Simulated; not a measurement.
# LaH3 (model cell, started as ReO3 type): a soft mode frozen in

Aim: this structure of LaH3 (model cell, started as ReO3 type) is to be tested for unstable modes, and one is followed downhill.

Calculated with an electronic-structure code; DFT PBE, scalar-relativistic, plane waves, PAW.

The structure was built from a prototype and need not be the compound's stable phase.

## Step 1: The structure

It takes space group Pm-3m (No. 221, cubic). Conventional cell: a = 4.631 Å, b = 4.631 Å, c = 4.631 Å, α = 90.00°, β = 90.00°, γ = 90.00°. La has 6 H at 2.32 Å nearest. H has 2 La at 2.32 Å nearest. Farther neighbours are not listed.

## Step 2: Phonons on a q mesh

The cell comes from relaxations at this level that are not shown. Stability and thermal properties need the whole zone. Linear response on a 4×4×4 q mesh gives force constants as far as a supercell of that size would, and the tensors from the zone-centre run are typed in so that the long-range dipole term is interpolated apart.

Contents of input.yaml:

```yaml
crystal:
  lattice:
    - [4.6307254112, 0.0, 0.0]
    - [0.0, 4.6307254112, 0.0]
    - [0.0, 0.0, 4.6307254112]
  atoms:
    - { symbol: La, position: [0.0, 0.0, 0.0] }
    - { symbol: H, position: [0.5, 0.0, 0.0] }
    - { symbol: H, position: [0.0, 0.5, 0.0] }
    - { symbol: H, position: [0.0, 0.0, 0.5] }
kpoints:
  mp_grid: { grid: [8, 8, 8] }
hamiltonian:
  xc: pbe
scf:
  occupations: { method: fixed }
output:
  eigenvalues: true
phonons:
  method: dfpt
  qmesh: [4, 4, 4]
  temperatures: { t_max: 1000, t_step: 50 }
  qpath:
    path:
      - [[0.0, 0.0, 0.0], [0.0, 0.5, 0.0], [0.5, 0.5, 0.0], [0.0, 0.0, 0.0], [0.5, 0.5, 0.5], [0.0, 0.5, 0.0]]
      - [[0.5, 0.5, 0.5], [0.5, 0.5, 0.0]]
    npoints: 10
  non_analytic_term:
    high_frequency_dielectric_tensor: [[3.1192, 0.0, 0.0], [0.0, 3.1192, 0.0], [0.0, 0.0, 3.1192]]
    born_effective_charges:
      - { species: La, tensor: [[3.2115, 0.0, 0.0], [0.0, 3.2115, 0.0], [0.0, 0.0, 3.2115]] }
      - { species: H, tensor: [[-1.8968, 0.0, 0.0], [0.0, -0.6573, 0.0], [0.0, 0.0, -0.6573]] }
      - { species: H, tensor: [[-0.6573, 0.0, 0.0], [0.0, -1.8968, 0.0], [0.0, 0.0, -0.6573]] }
      - { species: H, tensor: [[-0.6573, 0.0, 0.0], [0.0, -0.6573, 0.0], [0.0, 0.0, -1.8968]] }
    source: "zone-centre run at this cell"
```

Run with:

```console
$ dft run input.yaml --threads 4 --pin off --max-ram 7168MiB --backend cpu --events-out ev --progress --plain --runs-dir out
```

Numbers of over 12 decimals in the logs are rounded to 6 here.

Log:

```text
Engine: dft, aarch64-unknown-linux-gnu
Pseudopotentials: kind: paw
Pseudopotential: La, paw, valence charge 11, recommended cutoff 420 eV (normal), La.paw
Pseudopotential: H, paw, valence charge 1, recommended cutoff 420 eV (normal), H.paw
Functional definition: PBE
  parameter kappa = 0.804
  parameter beta = 0.066725
  exchange = pbe_x(kappa = kappa, mu = beta*pi^2/3)
  correlation = pbe_c(beta = beta)
Crystal: 4 atoms, lattice volume = 99.300 Å³
Basis set: ecut = 420 eV, 1935 PW (Γ), exchange–correlation on 64×64×64 points (8 copies of the dense FFT grid, shifted against one another)
Bands: 11, of which v1, the nominal top of the filled ones, is band 7 counted from 1 (6 counted from 0)
Symmetry: 48 space group operations
k-points: 35 of 512
Non-local potential: La, projectors of the file, l = 0: 3, l = 1: 2, l = 2: 2, l = 3: 3
Non-local potential: H, projectors of the file, l = 0: 2, l = 1: 1
PAW form: soft (Blöchl's): semilocal exchange-correlation on the pseudo side does not see the compensation charge
PAW one-centre angular grid: La, 590 points (default); XC on 64 Gauss nodes
PAW one-centre angular grid: H, 110 points (default); XC on 64 Gauss nodes
Initial density: superposition of atomic densities (neutral atoms: chi_scale 0, normalization atom), corrected by the library's trained network
Initial wavefunctions: pseudopotential atomic-orbital guess
Functional: x = pbe(κ = 0.804, μ = 0.219515), c = pbe(β = 0.066725)
SCF iter   1: F=—  HF=-6298.239730 eV  |F-HF|=—  |Δ(HF+E_count)|=         —  Δρ=7.32e-3  dr2=6.16e-2  ethr=1.77e-3  ⟨swp⟩=3.1  Hψ=1838  notcnv=0  defer=2
preconditioner: auto → Resta (q_TF=auto, 1.968 Å⁻¹)  ε∞=5.1  [insulator: Δε(μ)=2.283 eV  Ē_g=4.520 eV  n_scr=18 (ndim 8)  ℏωp=9.1 eV  f_vac=0.145  ε∞_Penn≈5.1  vacuum switching on, ρ_ref=1.5e-3 e/Å³]
SCF iter   2: F=—  HF=-6298.223978 eV  |F-HF|=—  |Δ(HF+E_count)|=   1.58e-2  Δρ=2.84e-3  dr2=1.20e-2  ethr=4.40e-4  ⟨swp⟩=3.8  Hψ=1022  notcnv=0  defer=31
SCF iter   3: F=—  HF=-6298.222455 eV  |F-HF|=—  |Δ(HF+E_count)|=   1.52e-3  Δρ=8.46e-4  dr2=2.02e-3  ethr=8.54e-5  ⟨swp⟩=2.5  Hψ=598  notcnv=0  defer=46
SCF iter   4: F=—  HF=-6298.222664 eV  |F-HF|=—  |Δ(HF+E_count)|=   2.08e-4  Δρ=1.99e-4  dr2=7.90e-5  ethr=1.45e-5  ⟨swp⟩=2.7  Hψ=624  notcnv=0  defer=55
SCF iter   5: F=—  HF=-6298.222817 eV  |F-HF|=—  |Δ(HF+E_count)|=   1.54e-4  Δρ=6.40e-5  dr2=5.81e-6  ethr=5.64e-7  ⟨swp⟩=2.3  Hψ=654  notcnv=0  defer=56
SCF iter   6: F=—  HF=-6298.222834 eV  |F-HF|=—  |Δ(HF+E_count)|=   1.62e-5  Δρ=1.17e-5  dr2=2.56e-7  ethr=4.15e-8  ⟨swp⟩=2.5  Hψ=641  notcnv=0  defer=20
SCF iter   7: F=—  HF=-6298.222835 eV  |F-HF|=—  |Δ(HF+E_count)|=   1.16e-6  Δρ=2.93e-6  dr2=9.71e-9  ethr=1.83e-9  ⟨swp⟩=2.0  Hψ=497  notcnv=0  defer=1
SCF iter   8: F=—  HF=-6298.222835 eV  |F-HF|=—  |Δ(HF+E_count)|=   6.75e-8  Δρ=4.34e-7  dr2=2.35e-10  ethr=6.93e-11  ⟨swp⟩=2.0  Hψ=534  notcnv=0  defer=1
SCF iter   9: F=-6298.222835 eV  HF=-6298.222835 eV  |F-HF|=5.64e-11  |Δ(HF+E_count)|=   2.01e-9  Δρ=8.29e-8  dr2=5.71e-12  ethr=1.00e-12  ⟨swp⟩=5.6  Hψ=2469  notcnv=0
SCF 1 converged in 9 iterations: F = -6298.222835 eV  dr2 = 5.71e-12
  greatest PAW one-centre occupation: 0.973 electrons in one spin orbital (limit 2), on the La atom at site 0 (counted from 0), in its partial waves of l = 0
NSCF: frozen V_eff on 35 k-points
NSCF: frozen V_eff on 125 k-points
DFPT response loops at q = (0, 0, 0) (fractional): preconditioner auto → none (the input reference at scf.mixing.eps_inf says where Resta's filter doesn't serve); β = 0.50; Broyden in place of MSR1
NSCF: frozen V_eff on 400 k-points
DFPT response loops at q = (0, 0, 0.25) (fractional): mixed as the last ones told, above
NSCF: frozen V_eff on 250 k-points
DFPT response loops at q = (0, 0, -0.5) (fractional): mixed as the last ones told, above
NSCF: frozen V_eff on 640 k-points
DFPT response loops at q = (0, 0.25, 0.25) (fractional): mixed as the last ones told, above
NSCF: frozen V_eff on 400 k-points
DFPT response loops at q = (0, 0.25, -0.5) (fractional): mixed as the last ones told, above
NSCF: frozen V_eff on 250 k-points
DFPT response loops at q = (0, -0.5, -0.5) (fractional): mixed as the last ones told, above
NSCF: frozen V_eff on 1024 k-points
DFPT response loops at q = (0.25, 0.25, 0.25) (fractional): mixed as the last ones told, above
NSCF: frozen V_eff on 640 k-points
DFPT response loops at q = (0.25, 0.25, -0.5) (fractional): mixed as the last ones told, above
NSCF: frozen V_eff on 400 k-points
DFPT response loops at q = (0.25, -0.5, -0.5) (fractional): mixed as the last ones told, above
NSCF: frozen V_eff on 250 k-points
DFPT response loops at q = (-0.5, -0.5, -0.5) (fractional): mixed as the last ones told, above
SCF converged after 9 iterations
Free energy (F): -6298.222835 eV
Harris-Foulkes:  -6298.222835 eV  (|F-HF|=5.64e-11)
Internal energy: -6298.222835 eV  (E = F + TS)
E sigma→0 (E₀):  -6298.222835 eV
Fermi energy:    0.765090 eV
--- Per-component energies (eV) ---
  E_band       = -150.419345
  E_kinetic    = 229.224186
  E_local      = -731.428249  (includes V_loc(G=0)·N_el)
  E_nonlocal   = 101.055828
  E_hartree    = 248.618743
  E_xc         = -164.527509
  E_vxc        = -179.675630  (∫ρ·V_xc dr)
  E_paw        = -5418.868563  (= ΣΔE_a)
  E_vpaw       = -66.829240  (= ΣTr[D̂ρ^β])
  E_aug_tail   = -0.003717  (compensation charges beyond the density's cutoff)
  E_ewald      = -562.293553
  E_smearing   = -0.000000  (= −TS)
  E_closure    = 0.000000  (closes the sum)
  Σ components = -6298.222835   (vs F -6298.222835, Δ=0.00e0)
--- Band table (eV; the first three rows and the last of 35) ---
  k-point 0: bands = [... 3 lower, -14.3197, -1.8632, -1.2082, -1.2082, 3.9834, 3.9834, 3.9834, 4.0046]
  k-point 1: bands = [... 3 lower, -14.3185, -1.7712, -1.1973, -1.0607, 3.9757, 3.9858, 3.9871, 3.9871]
  k-point 2: bands = [... 3 lower, -14.3157, -1.6185, -1.1705, -0.5729, 3.9364, 3.9564, 3.9932, 3.9932]
  k-point 34: bands = [... 3 lower, -14.4902, 0.7651, 0.7651, 0.7651, 3.3175, 3.3175, 3.3175, 3.9511]
--- Phonons (Γ-DFPT): 3 representative perturbations + reference (Σ response iterations 9) ---
  ASR residual: 1.078e-4 → 0.000e0 eV/Å²; symmetrization residual: 1.083e-7 eV/Å²
  ASR residual per site (eV/Å²): 1.08e-4 1.49e-5 1.49e-5 1.49e-5
  Γ frequencies (cm⁻¹): -254.33 -254.33 -254.33 0.00 0.00 0.00 46.31 46.31 46.31 1140.25 1140.25 1140.25
--- Phonons (arbitrary-q DFPT): 10 irreducible q on the 4×4×4 mesh ---
  q = [0.0000, 0.0000, 0.0000] (star 1, of the zone-centre solve; hermiticity 4.53e-8, symmetrization 1.58e-12): -254.33 -254.33 -254.33 -0.00 0.00 0.00 46.31 46.31 46.31 1140.25 1140.25 1140.25
  q = [0.0000, 0.0000, 0.2500] (star 6, 7 solved perturbations in 1240 linear systems a pass and spin channel, the states on 200 of 512 k-point pairs; hermiticity 2.96e-8, symmetrization 1.66e-13): -204.23 -204.23 -189.46 -20.21 -20.21 79.09 224.70 224.70 403.22 1139.84 1139.84 1429.23
  q = [0.0000, 0.0000, -0.5000] (star 3, 7 solved perturbations in 775 linear systems a pass and spin channel, the states on 125 of 512 k-point pairs; hermiticity 2.73e-8, symmetrization 6.38e-10): -200.16 -200.16 -92.74 -28.21 -28.21 104.92 338.60 338.60 456.46 1139.42 1139.42 1470.03
  q = [0.0000, 0.2500, 0.2500] (star 12, 7 solved perturbations in 1960 linear systems a pass and spin channel, the states on 320 of 512 k-point pairs; hermiticity 4.23e-8, symmetrization 1.73e-14): -163.27 -29.14 49.23 79.02 154.37 157.65 200.97 237.03 480.61 1139.47 1254.51 1448.08
  q = [0.0000, 0.2500, -0.5000] (star 12, 12 solved perturbations on 200 of 512 k-point pairs; hermiticity 2.85e-8, symmetrization 1.09e-8): -43.80 -35.97 35.85 106.40 148.16 191.42 292.91 333.31 533.14 1139.09 1281.25 1482.53
  q = [0.0000, -0.5000, -0.5000] (star 3, 7 solved perturbations in 775 linear systems a pass and spin channel, the states on 125 of 512 k-point pairs; hermiticity 1.43e-8, symmetrization 5.11e-9): -40.24 92.48 92.48 136.80 259.61 259.61 327.94 327.94 581.88 1138.76 1340.81 1505.29
  q = [0.2500, 0.2500, 0.2500] (star 8, 3 solved perturbations in 1088 linear systems a pass and spin channel, the states on 512 of 512 k-point pairs; hermiticity 2.81e-8, symmetrization 4.43e-14): -148.79 12.80 12.80 88.25 88.25 91.66 382.44 382.44 493.80 1254.34 1254.34 1465.80
  q = [0.2500, 0.2500, -0.5000] (star 12, 7 solved perturbations in 1960 linear systems a pass and spin channel, the states on 320 of 512 k-point pairs; hermiticity 3.13e-8, symmetrization 3.22e-9): -88.99 14.25 84.52 87.04 107.01 182.46 398.87 464.19 533.56 1254.18 1295.80 1495.48
  q = [0.2500, -0.5000, -0.5000] (star 6, 7 solved perturbations in 1240 linear systems a pass and spin channel, the states on 200 of 512 k-point pairs; hermiticity 2.03e-8, symmetrization 1.33e-9): 82.64 90.56 90.56 133.40 142.98 142.98 480.93 480.93 566.29 1270.79 1340.73 1516.71
  q = [-0.5000, -0.5000, -0.5000] (star 1, 3 solved perturbations in 275 linear systems a pass and spin channel, the states on 125 of 512 k-point pairs; hermiticity 7.76e-9, symmetrization 3.87e-9): 121.10 121.10 121.10 129.91 129.91 129.91 550.23 550.23 550.23 1340.65 1340.65 1534.21
  sum rule: each row above includes the acoustic sum rule's correction from the zone centre's row sums; it moved no ω² by more than (2.00 cm⁻¹)²
  mesh force constants: q→R imaginary residual 4.02e-43; ASR residual 1.078e-4 → 0.000e0 eV/Å²; symmetrization residual 5.329e-15 eV/Å²
  interpolated dispersion: 63 rows × 12 modes
  density of states and harmonic sums: on the 16×16×16 q-mesh, interpolated from the force constants of a 4×4×4 supercell (with the dipole–dipole term of supplied tensors)
  largest difference from the sums on the solved wave vectors: F 1.02e-2 eV, S 1.62e-5 and C_V 6.70e-6 eV/K
  zero-point energy: 0.342837 eV/cell   skipped modes (ω ≤ 0): 325, of them read as no rigid motion or as one in doubt: 322 (1.875e0 modes/cell left out, lowest -254.33 cm⁻¹)   left out of the sums: 1.56e-1 of the cell's modes: C_V's classical limit lies that fraction below 3 k_B per atom; for a crystal, a wire or a layer, F and S can be off by more, and a phonons.interpolated_qmesh denser along its periods is the remedy for the sampling
```

The job ended after 3.6 min (4 threads of Arm Neoverse V2, shared host; peak memory 1.5 GiB; 14 min of CPU time).

Numbers from this step:

| Property | Result |
| --- | --- |
| gap on the k-mesh | 2.199 eV |
| volume per atom | 24.82 Å³ |
| sum-rule residual before enforcement | 1.08e-4 eV/Å² |
| lowest frequency on the path | -254.3 cm⁻¹ |
| point group | m-3m |
| highest frequency on the path or at a solved wavevector | 1534 cm⁻¹ |
| highest optical mode at the zone centre (no LO-TO term) | 1140 cm⁻¹ |
| lowest optical zone-centre mode | -254.3 cm⁻¹ |
| lowest mode on the q mesh (acoustic modes at Γ apart) | -254.3 cm⁻¹ |

Frequencies (cm⁻¹) solved at each irreducible wavevector; negative means imaginary. Frequencies by wavevector, by row:

```csv
q in reciprocal lattice units,star,mode 1,mode 2,mode 3,mode 4,mode 10,mode 11,mode 12
0 0 0,1,-254.3,-254.3,-254.3,0,1140,1140,1140
0 0 0.25,6,-204.2,-204.2,-189.5,-20.2,1140,1140,1429
0 0 -0.5,3,-200.2,-200.2,-92.7,-28.2,1139,1139,1470
0 0.25 0.25,12,-163.3,-29.1,49.2,79,1140,1254,1448
0 0.25 -0.5,12,-43.8,-36,35.9,106.4,1139,1281,1482
0 -0.5 -0.5,3,-40.2,92.5,92.5,136.8,1139,1341,1505
0.25 0.25 0.25,8,-148.8,12.8,12.8,88.2,1254,1254,1466
0.25 0.25 -0.5,12,-89,14.2,84.5,87,1254,1296,1496
0.25 -0.5 -0.5,6,82.6,90.6,90.6,133.4,1271,1341,1517
-0.5 -0.5 -0.5,1,121.1,121.1,121.1,129.9,1341,1341,1534
```

Interpolated from a 4×4×4 q mesh, with the LO-TO term (at Γ the limit along the path; where Γ stands inside the path, tables give the limit on arrival). Phonon branches along the path, in cm⁻¹:

```csv
point,branch 1,branch 2,branch 3,branch 4,branch 9,branch 10,branch 11,branch 12
Γ,-254,-254,-254,0,321,1140,1140,1384
halfway,-204,-204,-190,-20,403,1140,1140,1429
X,-200,-200,-93,-28,456,1139,1139,1470
halfway,-44,-36,36,106,533,1139,1281,1482
M,-40,92,92,137,582,1139,1341,1505
halfway,-163,-29,49,79,481,1140,1254,1448
Γ,-254,-254,-254,0,321,1140,1140,1384
halfway,-149,13,13,88,494,1254,1254,1466
R,121,121,121,130,550,1341,1341,1534
halfway,-89,14,84,87,534,1254,1296,1496
X,-200,-200,-93,-28,456,1139,1139,1470
jump to R,121,121,121,130,550,1341,1341,1534
halfway,83,91,91,133,566,1271,1341,1517
M,-40,92,92,137,582,1139,1341,1505
```

Symmetry leaves 10 wavevectors to solve. The lowest mode among them, the acoustic zeros apart, lies at Γ and is imaginary, 254.3i cm⁻¹, so the energy falls along it.

## Step 3: The mode frozen in, largest atomic shift 0 Å

The mode followed lies at q = (0, 0, -0.5) with frequency 200.2i cm⁻¹ and is 2-fold degenerate, one of the unstable modes though not the softest. At small amplitude the distorted cell has space group no. 11 by a symmetry search on the positions. The undistorted cell that holds it gives the zero of energy on the same k mesh.

System of this step: LaH3 (model cell, started as ReO3 type). It takes space group Pm-3m (No. 221, cubic). Conventional cell: a = 4.631 Å, b = 4.631 Å, c = 4.631 Å, α = 90.00°, β = 90.00°, γ = 90.00°. Nearest to La lie 6 H at 2.32 Å. Nearest to H lie 2 La at 2.32 Å. H has 2 La at 2.32 Å nearest. Farther neighbours are not listed.

Contents of input.yaml:

```yaml
crystal:
  lattice:
    - [4.6307254112, 0.0, 0.0]
    - [0.0, 4.6307254112, 0.0]
    - [0.0, 0.0, 9.2614508224]
  atoms:
    - { symbol: La, position: [0.0, 0.0, 0.0] }
    - { symbol: La, position: [0.0, 0.0, 0.5] }
    - { symbol: H, position: [0.5, 0.0, 0.0] }
    - { symbol: H, position: [0.5, 0.0, 0.5] }
    - { symbol: H, position: [0.0, 0.5, 0.0] }
    - { symbol: H, position: [0.0, 0.5, 0.5] }
    - { symbol: H, position: [0.0, 0.0, 0.25] }
    - { symbol: H, position: [0.0, 0.0, 0.75] }
kpoints:
  mp_grid: { grid: [6, 6, 4] }
hamiltonian:
  xc: pbe
scf:
  occupations: { method: gaussian, width: 0.02 }
output:
  forces: true
  stress: true
  eigenvalues: true
```

Log:

```text
[...]
Crystal: 8 atoms, lattice volume = 198.599 Å³
Basis set: ecut = 420 eV, 3871 PW (Γ), exchange–correlation on 64×64×128 points (8 copies of the dense FFT grid, shifted against one another)
Bands: 22, of which v1, the nominal top of the filled ones, is band 14 counted from 1 (13 counted from 0)
Symmetry: 32 space group operations
[...]
k-points: 30 of 144
[...]
k-point 0: bands = [... 10 lower, -1.2081, -1.2081, -1.1316, 0.4532, 3.8708, 3.9280, 3.9841, 3.9841, ... 4 higher]
  k-point 1: bands = [... 10 lower, -1.1972, -1.1430, -1.0606, 0.1007, 3.8865, 3.9367, 3.9764, 3.9864, ... 4 higher]
  k-point 2: bands = [... 10 lower, -1.1704, -1.1704, -0.5728, -0.5728, 3.9370, 3.9370, 3.9570, 3.9570, ... 4 higher]
  k-point 29: bands = [... 10 lower, 0.6937, 0.6937, 0.6937, 0.6937, 3.1239, 3.1239, 3.7183, 3.7183, ... 4 higher]
[key lines of the parts left out:]
SCF converged after 7 iterations
Free energy (F): -12596.445173 eV
Fermi energy:    1.864413 eV
P = ⅓ Tr σ = -0.0026 GPa (-0.026 kbar)
```

It took 1.7 s on 4 threads; peak memory 0.52 GiB.

This step gave:

* pressure: -0.002575 GPa
* gap on the k-mesh: 2.198 eV
* energy from the undistorted cell: 0 meV/atom

At this level the gap is 2.20 eV on the k-mesh of the self-consistent run, which can miss the band edges.

## Step 4: The mode frozen in, largest atomic shift 0.32 Å

The atoms are moved along the unstable eigenvector, the largest shift by 0.32 Å, with the cell fixed.

Contents of input.yaml:

```yaml
crystal:
  lattice:
    - [4.6307254112, 0.0, 0.0]
    - [0.0, 4.6307254112, 0.0]
    - [0.0, 0.0, 9.2614508224]
  atoms:
    - { symbol: La, position: [-0.000267546, -0.0001043358, 0.0] }
    - { symbol: La, position: [0.000267546, 0.0001043358, 0.5] }
    - { symbol: H, position: [0.500475101, 0.0269484763, 0.0] }
    - { symbol: H, position: [0.499524899, -0.0269484763, 0.5] }
    - { symbol: H, position: [0.0691033956, 0.5001852767, 0.0] }
    - { symbol: H, position: [-0.0691033956, 0.4998147233, 0.5] }
    - { symbol: H, position: [0.0, 0.0, 0.25] }
    - { symbol: H, position: [0.0, 0.0, 0.75] }
kpoints:
  mp_grid: { grid: [6, 6, 4] }
hamiltonian:
  xc: pbe
scf:
  occupations: { method: gaussian, width: 0.02 }
output:
  forces: true
  stress: true
  eigenvalues: true
  write_density: true
  write_potential: true
  elf: true
  volumetric_format: npy
```

Log:

```text
[...]
Crystal: 8 atoms, lattice volume = 198.599 Å³
Basis set: ecut = 420 eV, 3871 PW (Γ), exchange–correlation on 64×64×128 points (8 copies of the dense FFT grid, shifted against one another)
Bands: 22, of which v1, the nominal top of the filled ones, is band 14 counted from 1 (13 counted from 0)
Symmetry: 4 space group operations
[...]
k-points: 60 of 144
[...]
k-point 0: bands = [... 10 lower, -1.2154, -1.0769, -1.0017, 0.4398, 3.8365, 3.8881, 3.9375, 3.9413, ... 4 higher]
  k-point 1: bands = [... 10 lower, -1.0858, -1.0504, -1.0134, 0.0879, 3.8488, 3.8965, 3.9315, 3.9404, ... 4 higher]
  k-point 2: bands = [... 10 lower, -1.0416, -1.0416, -0.5836, -0.5836, 3.8932, 3.8932, 3.9166, 3.9166, ... 4 higher]
  k-point 59: bands = [... 10 lower, 0.5259, 0.5259, 0.7407, 0.7407, 3.2747, 3.2747, 3.6984, 3.6984, ... 4 higher]
[key lines of the parts left out:]
SCF converged after 7 iterations
Free energy (F): -12596.451094 eV
Fermi energy:    1.882248 eV
P = ⅓ Tr σ = -0.4053 GPa (-4.053 kbar)
```

Elapsed: 4.3 s, on 4 threads; peak memory 0.6 GiB.

This step gave:

| Item | Value |
| --- | --- |
| pressure | -0.4053 GPa |
| gap on the k-mesh | 2.139 eV |
| energy from the undistorted cell | -0.74 meV/atom |

The energy, extrapolated to zero smearing, is -0.74 meV/atom against the undistorted cell.

The run ends at a pressure of -0.41 GPa, with forces up to 0.035 eV/Å.

## Step 5: Energy along the mode, all amplitudes (two of the runs are shown above)

An imaginary frequency means negative curvature, so the energy should fall and then rise again as anharmonic terms take over.

Numbers from this step:

* depth at the lowest point sampled: 0.74 meV/atom
* largest atomic shift at that point: 0.32 Å

The energy from the parent by largest atomic shift:

```csv
largest atomic shift (Å),energy from the parent (meV/atom)
0.000,0
0.040,-0.035
0.080,-0.134
0.140,-0.371
0.220,-0.709
0.320,-0.74
0.450,0.987
0.600,7.44
```

Displacement at unit largest shift by atom:

```csv
atom,x (Å),y (Å),z (Å),size
La1,0.00,0.00,0.00,0.00
La2,0.00,0.00,0.00,0.00
H3,0.01,0.39,0.00,0.39
H4,-0.01,-0.39,0.00,0.39
H5,1.00,0.00,0.00,1.00
H6,-1.00,0.00,0.00,1.00
H7,0.00,0.00,0.00,0.00
H8,0.00,0.00,0.00,0.00
```

The lowest of the steps tried is at 0.32 Å, 0.74 meV/atom below the parent; the bottom of the well need not coincide with a step.

(Continued in part 2 of 2.)

[Logs are printed without paths, hosts, clocks, repeated set-up lines and the standing remarks that a program may print on its own settings, such as how far it seeks lower states.]

[Hosts, paths, dates, database ids (printed as entryN), source tags and the programs' standing remarks are cut or masked in the printed files.]
